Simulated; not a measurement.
**CdBr2 (model cell, started as fluorite): relaxing the cell for a phonon run**

Wanted: the relaxed cell of CdBr2 (model cell, started as fluorite).

Main program and level: unnamed code; DFT PBEsol, scalar-relativistic, plane waves, norm-conserving pseudopotentials.

The structure was built from a prototype and need not be the compound's stable phase.

## (1) The structure

Symmetry: Fm-3m, No. 225, cubic system. The conventional cell has a = 6.922 Å, b = 6.922 Å, c = 6.922 Å, α = 90.00°, β = 90.00°, γ = 90.00°. Nearest to Cd lie 8 Br at 3.00 Å. Nearest to Br lie 4 Cd at 3.00 Å. Farther neighbours and most contacts between anions are not listed.

Coordinates:

```cif
data_structure
_symmetry_space_group_name_H-M 'P 1'
_symmetry_Int_Tables_number 1
_cell_length_a 4.8946
_cell_length_b 4.8946
_cell_length_c 4.8946
_cell_angle_alpha 60.000
_cell_angle_beta 60.000
_cell_angle_gamma 60.000
_cell_volume 82.91
loop_
_atom_site_label
_atom_site_type_symbol
_atom_site_fract_x
_atom_site_fract_y
_atom_site_fract_z
_atom_site_occupancy
Cd1 Cd 0.00000 0.00000 0.00000 1
Br2 Br 0.25000 0.25000 0.25000 1
Br3 Br 0.75000 0.75000 0.75000 1
```

## (2) A coarse first look

First a cheap look: the gap decides the mesh and the occupations, the pressure tells how far the cell has to move.

Input file input.yaml:

```yaml
crystal:
  lattice:
    - [0.0, 3.46098, 3.46098]
    - [3.46098, 0.0, 3.46098]
    - [3.46098, 3.46098, 0.0]
  atoms:
    - { symbol: Cd, position: [0.0, 0.0, 0.0] }
    - { symbol: Br, position: [0.25, 0.25, 0.25] }
    - { symbol: Br, position: [0.75, 0.75, 0.75] }
kpoints:
  mp_grid: { grid: [4, 4, 4] }
hamiltonian:
  xc: pbesol
  pseudopotentials: { kind: nc }
scf:
  occupations: { method: gaussian, width: 0.1 }
output:
  forces: true
  stress: true
  eigenvalues: true
```

Run with:

```console
$ dft run input.yaml --threads 4 --pin off --max-ram 7168MiB --backend cpu --events-out ev --progress --plain --runs-dir out
```

Numbers of over 12 decimals in the logs are rounded to 6 here.

Output:

```text
Engine: dft, aarch64-unknown-linux-gnu
Pseudopotentials: kind: nc
Pseudopotential: Cd, nc, valence charge 20, recommended cutoff 1387.780699 eV (normal), Cd.nc.paw (PseudoDojo's, or run here from an input of PseudoDojo's: the run reads no file of this project's for it)
[...]
--- Band table (eV; the first three rows and the last of 8) ---
  k-point 0: bands = [... 13 lower, 3.3421, 4.5680, 4.5680, 4.5680, 5.7166, 10.0900, 10.0900, 10.0900]
  k-point 1: bands = [... 13 lower, 3.2724, 3.4944, 4.2510, 4.2510, 7.5809, 10.7246, 10.9404, 10.9404]
  k-point 2: bands = [... 13 lower, 3.2365, 3.2365, 3.9290, 3.9290, 8.4812, 12.2670, 12.2670, 12.3426]
  k-point 7: bands = [... 13 lower, 3.3774, 3.3774, 5.3496, 5.5090, 7.9498, 11.7151, 12.3062, 12.3062]
[key lines of the parts left out:]
SCF converged after 7 iterations
Free energy (F): -5624.630893 eV
Fermi energy:    5.654022 eV
P = ⅓ Tr σ = -1.1429 GPa (-11.429 kbar)
```

It took 1.2 s on 4 threads of Arm Neoverse V2, shared host; peak memory 0.58 GiB; 4.5 s of CPU time.

A gap read on the k-mesh alone can miss the band edges.

Numbers from this step:

```yaml
pressure: -1.143 GPa
volume_per_atom: 27.64 Å³
gap_on_the_k_mesh: 0.2045 eV
direct_gap_on_mesh: 1.149 eV
```

The coarse mesh shows a gap of 0.20 eV and a pressure of -1.1 GPa.

## (3) Relaxation

Harmonic phonons are second derivatives at a point where the forces vanish, and they are wanted at zero stress, so atoms and cell are relaxed first.

input.yaml, the sections that differ from step 2:

```yaml
kpoints:
  mp_grid: { grid: [8, 8, 8] }
scf:
  occupations: { method: gaussian, width: 0.01 }
output:
  forces: true
  stress: true
  eigenvalues: true
  write_density: true
  write_potential: true
  elf: true
  volumetric_format: npy
relax:
  adjacent_minimum: "off"
  f_tol: 0.005
  max_steps: 80
  cell: { stress_tol: 0.05 }
# crystal, hamiltonian: as in step 2
```

Output:

```text
[...]
Crystal: 3 atoms, lattice volume = 82.914 Å³
Basis set: ecut = 1387.780699 eV, 9721 PW (Γ), exchange–correlation on 120×120×120 points (8 copies of the dense FFT grid, shifted against one another)
Bands: 21, of which v1, the nominal top of the filled ones, is band 17 counted from 1 (16 counted from 0)
Symmetry: 48 space group operations
[...]
k-points: 29 of 512
[...]
SCF iter   1: F=—  HF=-5625.679724 eV  |F-HF|=—  |Δ(HF+E_count)|=         —  Δρ=6.33e-2  dr2=2.95e0  ethr=3.10e-3  ⟨swp⟩=7.3  Hψ=3447  notcnv=0
[...]
SCF iter   7: F=-5624.638712 eV  HF=-5624.638712 eV  |F-HF|=1.48e-9  |Δ(HF+E_count)|=   9.01e-8  Δρ=6.61e-6  dr2=1.25e-8  ethr=2.94e-10  ⟨swp⟩=12.5  Hψ=5497  notcnv=0
SCF 1 converged in 7 iterations: F = -5624.638712 eV  dr2 = 1.25e-8
relax step   1: F+E_penalty+E_count = -5624.63871218 eV  Δ(F+E_penalty+E_count) = +0.000e0 eV  max|allowed force component| = 4.626e-18 eV/Å  Δτ_max = 0.0000 Å  P = -1.159 GPa  Ω = 82.914 Å³  (7 SCF iters, dr2 threshold 1.00e-7 eV, accepted)
Crystal: 3 atoms, lattice volume = 80.387 Å³
Basis set: ecut = 1387.780699 eV, 9409 PW (Γ), exchange–correlation on 120×120×120 points (8 copies of the dense FFT grid, shifted against one another)
[...]
iter 1 solved again at ethr=9.94e-6 eV; its pass at ethr=3.10e-3 eV (dr2=3.38e-3 eV) is discarded
[...]
SCF iter   5: F=-5624.646792 eV  HF=-5624.646792 eV  |F-HF|=2.52e-8  |Δ(HF+E_count)|=   6.59e-7  Δρ=1.45e-5  dr2=9.69e-8  ethr=8.82e-10  ⟨swp⟩=9.6  Hψ=5564  notcnv=0
SCF 2 converged in 5 iterations: F = -5624.646792 eV  dr2 = 9.69e-8
relax step   2: F+E_penalty+E_count = -5624.64679191 eV  Δ(F+E_penalty+E_count) = -8.080e-3 eV  max|allowed force component| = 3.547e-17 eV/Å  Δτ_max = 0.0000 Å  P = +0.227 GPa  Ω = 80.387 Å³  energy of the carried Pulay correction = +3.966e-4 eV  (5 SCF iters, dr2 threshold 3.00e-7 eV, accepted)
Crystal: 3 atoms, lattice volume = 80.789 Å³
[...]
SCF iter   4: F=-5624.646998 eV  HF=-5624.646998 eV  |F-HF|=3.70e-8  |Δ(HF+E_count)|=   1.99e-7  Δρ=1.17e-5  dr2=9.03e-8  ethr=3.77e-10  ⟨swp⟩=11.5  Hψ=5227  notcnv=0
SCF 3 converged in 4 iterations: F = -5624.646998 eV  dr2 = 9.03e-8
relax step   3: F+E_penalty+E_count = -5624.64699755 eV  Δ(F+E_penalty+E_count) = -2.056e-4 eV  max|allowed force component| = 3.778e-17 eV/Å  Δτ_max = 0.0000 Å  P = -0.011 GPa  Ω = 80.789 Å³  energy of the carried Pulay correction = +3.326e-4 eV  (4 SCF iters, dr2 threshold 1.28e-7 eV, accepted)
[...]
SCF iter   1: F=—  HF=-5624.647053 eV  |F-HF|=—  |Δ(HF+E_count)|=         —  Δρ=4.32e-5  dr2=1.43e-7  ethr=4.74e-7  ⟨swp⟩=4.8  Hψ=5412  notcnv=0
eigensolver tolerance schedule: the retry pair's looser diagonalisation over-reported the residual by 1125.70 of it (diagonalisation noise at 0.21 of the residual, at the tolerance the schedule requests for it); recorded, not acted on — ethr = c·dr2/N_el stays at c = 1.0e-1
[...]
SCF iter   2: F=—  HF=-5624.646744 eV  |F-HF|=—  |Δ(HF+E_count)|=   3.09e-4  Δρ=2.30e-5  dr2=3.47e-8  ethr=4.21e-10  ⟨swp⟩=3.3  Hψ=1560  notcnv=0
[...]
SCF iter   5: F=-5624.646745 eV  HF=-5624.646745 eV  |F-HF|=3.64e-12  |Δ(HF+E_count)|=  1.86e-10  Δρ=1.05e-7  dr2=2.26e-12  ethr=1.00e-12  ⟨swp⟩=8.0  Hψ=3730  notcnv=0
SCF 4 converged in 5 iterations: F = -5624.646745 eV  dr2 = 2.26e-12
relax step   4: F+E_penalty+E_count = -5624.64674451 eV  Δ(F+E_penalty+E_count) = +2.530e-4 eV  max|allowed force component| = 4.163e-17 eV/Å  Δτ_max = 0.0000 Å  P = -0.023 GPa  Ω = 80.789 Å³  stress off target by 2.30e-2 GPa  SCF on the basis re-selected at this cell (its energy is not comparable with the rows above)  (5 SCF iters)
basis re-selected at this cell: Δ(F+E_penalty+E_count) = +2.530e-4 eV, ΔP = -0.012 GPa vs the last step (what re-selecting the basis moved, of the pressure what is left beyond the Pulay correction that the steps carried, after the strain that the cell walked since its last selection, with what the two solves' SCF thresholds leave and, on support functions, any second-order correction that the steps lacked; it is no m [...]
SCF converged after 5 iterations
Free energy (F): -5624.646745 eV
[...]
Internal energy: -5624.646745 eV  (E = F + TS)
E sigma→0 (E₀):  -5624.646745 eV
Fermi energy:    6.001605 eV
[...]
--- Stress (GPa, compression-positive) ---
       -0.023000      -0.000000      -0.000000
       -0.000000      -0.023000      -0.000000
       -0.000000      -0.000000      -0.023000
  P = ⅓ Tr σ = -0.0230 GPa (-0.230 kbar)
--- Band table (eV; the first three rows and the last of 29) ---
  k-point 0: bands = [... 13 lower, 3.6256, 4.8752, 4.8752, 4.8752, 6.1330, 10.3866, 10.3866, 10.3866]
  k-point 1: bands = [... 13 lower, 3.5981, 4.3034, 4.7783, 4.7783, 6.9613, 10.4885, 10.6210, 10.6210]
  k-point 2: bands = [... 13 lower, 3.5407, 3.7857, 4.5485, 4.5485, 8.0175, 11.0739, 11.2681, 11.2681]
  k-point 28: bands = [... 13 lower, 3.6445, 3.6445, 5.6931, 5.8696, 8.3545, 12.0070, 12.7373, 12.7373]
--- Relaxed structure (3 steps of the walk, 3 accepted, 1 SCFs on fresh bases) ---
  F+E_penalty+E_count = -5624.64674451 eV   max|allowed force component| = 4.163e-17 eV/Å   (the final SCF, on the basis selected at the relaxed cell)
  cell:  # Å, volume = 80.7892 Å³
    - [0, 3.431161, 3.431161]
    - [3.431161, 0, 3.431161]
    - [3.431161, 3.431161, 0]
  atoms:
    - { symbol: Cd, position: [0, 0, 0] }
    - { symbol: Br, position: [0.25, 0.25, 0.25] }
    - { symbol: Br, position: [0.750000, 0.750000, 0.750000] }
```

Wall time 16 s (4 threads); peak memory 0.75 GiB.

Relaxation path:

```
step  energy less that of the first step (eV)  largest force component (eV/Å)  pressure (GPa)  volume (Å³)
   1                                   0.0000                          0.0000           -1.16        82.91
   2                                  -0.0081                          0.0000            0.23        80.39
   3                                  -0.0083                          0.0000           -0.01        80.79
  4*                                  -0.0080                          0.0000           -0.02        80.79
```

Relaxation steps marked * repeat the geometry before them on a plane-wave basis chosen anew for their cell, so energy and pressure can jump there.

Forces are held to the 48 operations that the run works with; a distortion that breaks them can't arise in this run.

```
conventional cell, symmetrised  before  after  change
                         a (Å)   6.922  6.862  -0.9 %
                         b (Å)   6.922  6.862  -0.9 %
                         c (Å)   6.922  6.862  -0.9 %
              volume (Å³/atom)   27.64  26.93  -2.6 %
```

Final coordinates:

```
Cd Br
1.0
     0.00000    3.43116    3.43116
     3.43116    0.00000    3.43116
     3.43116    3.43116    0.00000
Cd Br
1 2
Direct
  0.00000 0.00000 0.00000
  0.25000 0.25000 0.25000
  0.75000 0.75000 0.75000
```

Numbers from this step:

| Quantity | Value |
| --- | --- |
| pressure | -0.02300 GPa |
| gap on the k-mesh | 0.2634 eV |
| volume per atom | 26.93 Å³ |
| direct gap on mesh | 1.258 eV |

ELF in the ac plane of a cell with a along [110], b along [-110] and c along [001] of the cube at fractional y = 0.000, with atoms of Cd and Br within 0.2 Å of it. It is the smooth field of the valence electrons, not physical close to the nuclei.

Ten even steps from '_' (0.00) to '@' (0.86), each cell a mean:
```
**%%==....::----::....==##++##**::..::------::..::****
##++::..==##%%%%##==::::++##**--..--**%%%%%%**--..==**
--::..==%%@@@@@@@@%%==..::--::..::**@@@@@@@@@@**::..::
....::**@@@@++++@@@@**::........==%%@@##==##@@%%==....
____--##@@##....##@@##--______..++@@@@--__--@@@@++..__
____--##@@%%====%%@@##::______..++%%@@**--**@@%%++..__
____::**%%@@@@@@@@%%++..________==##@@@@@@@@@@##--____
____..--**##%%%%##**--__________::==##%%%%%%##==..____
________..::----::..______________..::------::..______
__________........____________________......__________
______..--++****++--..____________::==++**++==::..____
____..==##@@@@@@@@##==..________::**%%@@@@@@%%**::____
____::**@@@@%%##@@@@**::______..==%%@@@@##%%@@%%==..__
____--##@@##..::##@@##--______..++@@@@==..==@@@@++..__
__..::##@@##..::%%@@##::______..++@@@@==..==@@@@==..__
......++@@@@##%%@@@@++..........--##@@%%##@@@@##--....
==--..::##@@@@@@@@**::..--====::..==%%@@@@@@%%==..::==
##**--..--++****++::..--######++::::==******==..::++%%
--##==................++##--++##::..............::##++
```
Columns run along a (9.7 Å), rows up along c (6.9 Å), edges of the conventional cell, whose origin can differ from the input's. Atoms in or near the plane, at fractional coordinates: Cd at (0.00, 0.00), Cd at (0.50, 0.00), Br at (0.25, 0.25), Br at (0.75, 0.25), Br at (0.25, 0.75), Br at (0.75, 0.75).

Valence density in the ac plane of a cell with a along [110], b along [-110] and c along [001] of the cube at fractional y = 0.000, with atoms of Cd and Br within 0.2 Å of it. It is the smooth field of the valence electrons, not physical close to the nuclei.

Values in e/Å³, 10 rows by 16 columns, each cell a mean:
```
 9  1  0  0  0  0  1  7  9  1  0  0  0  0  1  7
 0  0  0  1  1  1  0  0  0  0  0  1  1  1  0  0
 0  0  1  1  1  1  0  0  0  0  1  1  1  1  0  0
 0  0  0  1  1  0  0  0  0  0  0  1  1  0  0  0
 0  0  0  0  0  0  0  0  0  0  0  0  0  0  0  0
 0  0  0  0  0  0  0  0  0  0  0  0  0  0  0  0
 0  0  0  1  1  1  0  0  0  0  0  1  1  1  0  0
 0  0  1  1  1  1  0  0  0  0  1  1  1  1  0  0
 1  0  0  1  1  0  0  1  1  0  0  1  1  0  0  1
10  2  0  0  0  0  1  9 10  2  0  0  0  0  1  9
```
Columns run along a (9.7 Å), rows up along c (6.9 Å), edges of the conventional cell, whose origin can differ from the input's. Atoms in or near the plane, at fractional coordinates: Cd at (0.00, 0.00), Cd at (0.50, 0.00), Br at (0.25, 0.25), Br at (0.75, 0.25), Br at (0.25, 0.75), Br at (0.75, 0.75).

Electrostatic potential energy in the ac plane of a cell with a along [110], b along [-110] and c along [001] of the cube at fractional y = 0.000, with atoms of Cd and Br within 0.2 Å of it. With pseudopotentials it is smooth inside the atoms' cores, unlike the true potential.

Values in eV, 10 rows by 16 columns, each cell a mean:
```
 -82  -11    7    8    7    8   -1  -64  -82  -11    7    8    7    8   -1  -64
   0    6    4  -30  -40   -1    7    2    0    6    4  -30  -40   -1    7    2
  10   10   -2  -79 -100  -14    9   10   10   10   -2  -79 -100  -14    9   10
  11   11    7  -14  -20    3   11   11   11   11    7  -14  -20    3   11   11
  12   12   11   10    9   11   11   12   12   12   11   10    9   11   11   12
  12   11   11    8    8   10   11   12   12   11   11    8    8   10   11   12
  11   11    5  -30  -41   -1   10   11   11   11    5  -30  -41   -1   10   11
   9    9   -2  -79 -100  -14    9    9    9    9   -2  -79 -100  -14    9    9
  -8    4    6  -14  -20    3    6   -5   -8    4    6  -14  -20    3    6   -5
-103  -17    7    9    9    9   -4  -83 -103  -17    7    9    9    9   -4  -83
```
Columns run along a (9.7 Å; values clipped at the 3rd and 97th percentile), rows up along c (6.9 Å), edges of the conventional cell, whose origin can differ from the input's. Atoms in or near the plane, at fractional coordinates: Cd at (0.00, 0.00), Cd at (0.50, 0.00), Br at (0.25, 0.25), Br at (0.75, 0.25), Br at (0.25, 0.75), Br at (0.75, 0.75).

In this step the volume went from 27.64 to 26.93 Å³/atom.

## (4) Tight relaxation

Phonons need a cell at rest on their own settings, so the relaxation is repeated with tight tolerances on forces and stress, using the mesh and the filling of the phonon run that follows.

Input file input.yaml:

```yaml
crystal:
  lattice:
    - [0.0, 3.4311612238, 3.4311612238]
    - [3.4311612238, 0.0, 3.4311612238]
    - [3.4311612238, 3.4311612238, 0.0]
  atoms:
    - { symbol: Cd, position: [0.0, 0.0, 0.0] }
    - { symbol: Br, position: [0.25, 0.25, 0.25] }
    - { symbol: Br, position: [0.75, 0.75, 0.75] }
kpoints:
  mp_grid: { grid: [8, 8, 8] }
hamiltonian:
  xc: pbesol
  pseudopotentials: { kind: nc }
scf:
  occupations: { method: fixed }
output:
  forces: true
  stress: true
  eigenvalues: true
relax:
  adjacent_minimum: "off"
  f_tol: 0.001
  max_steps: 60
  cell: { stress_tol: 0.01 }
```

Output:

```text
[...]
Crystal: 3 atoms, lattice volume = 80.789 Å³
Basis set: ecut = 1387.780699 eV, 9409 PW (Γ), exchange–correlation on 120×120×120 points (8 copies of the dense FFT grid, shifted against one another)
Bands: 21, of which v1, the nominal top of the filled ones, is band 17 counted from 1 (16 counted from 0)
Symmetry: 48 space group operations
[...]
k-points: 29 of 512
[...]
k-point 28: bands = [... 13 lower, 3.6509, 3.6509, 5.7013, 5.8781, 8.3640, 12.0139, 12.7475, 12.7475]
--- Relaxed structure (2 steps of the walk, 2 accepted, 1 SCFs on fresh bases) ---
[...]
cell:  # Å, volume = 80.7405 Å³
    - [0, 3.430472, 3.430472]
    - [3.430472, 0, 3.430472]
    - [3.430472, 3.430472, 0]
  atoms:
    - { symbol: Cd, position: [0, 0, 0] }
    - { symbol: Br, position: [0.25, 0.25, 0.25] }
    - { symbol: Br, position: [0.75, 0.75, 0.75] }
[key lines of the parts left out:]
SCF converged after 7 iterations
Free energy (F): -5624.646747 eV
Fermi energy:    5.878108 eV
P = ⅓ Tr σ = 0.0052 GPa (0.052 kbar)
```

Run time: 13 s. Hardware: 4 threads; peak memory 0.73 GiB; 49 s of CPU time.

Little changed from the start: no atom moved by 0.005 Å and no cell edge by 0.1 %.

This step gave:

| Property | Result |
| --- | --- |
| pressure | 0.005215 GPa |
| gap on the k-mesh | 0.2647 eV |
| volume per atom | 26.91 Å³ |
| direct gap on mesh | 1.260 eV |

The forces vanish by symmetry and the pressure is 0.005 GPa, within the tolerances set. The cell now holds 26.91 Å³/atom.

## (5) What came out

```
space group after relaxation (within 0.01 Å) : Fm-3m
lattice constant a                           : 6.861 Å
lattice constant b                           : 6.861 Å
lattice constant c                           : 6.861 Å
volume per atom                              : 26.9 Å³
gap on the k-mesh                            : 0.265 eV
```

**Reading.** The forces vanish by symmetry and the pressure is 0.005 GPa, within the tolerances set. The cell now holds 26.91 Å³/atom. The relaxation keeps the symmetry of its start, so it says nothing on stability against lower symmetry. The starting cell was built on a prototype and not taken from a measurement, so the phase need not exist.

[Logs are printed without paths, hosts, clocks, repeated set-up lines and the standing remarks that a program may print on its own settings, such as how far it seeks lower states.]

[Hosts, paths, dates, database ids (printed as entryN), source tags and the programs' standing remarks are cut or masked in the printed files.]
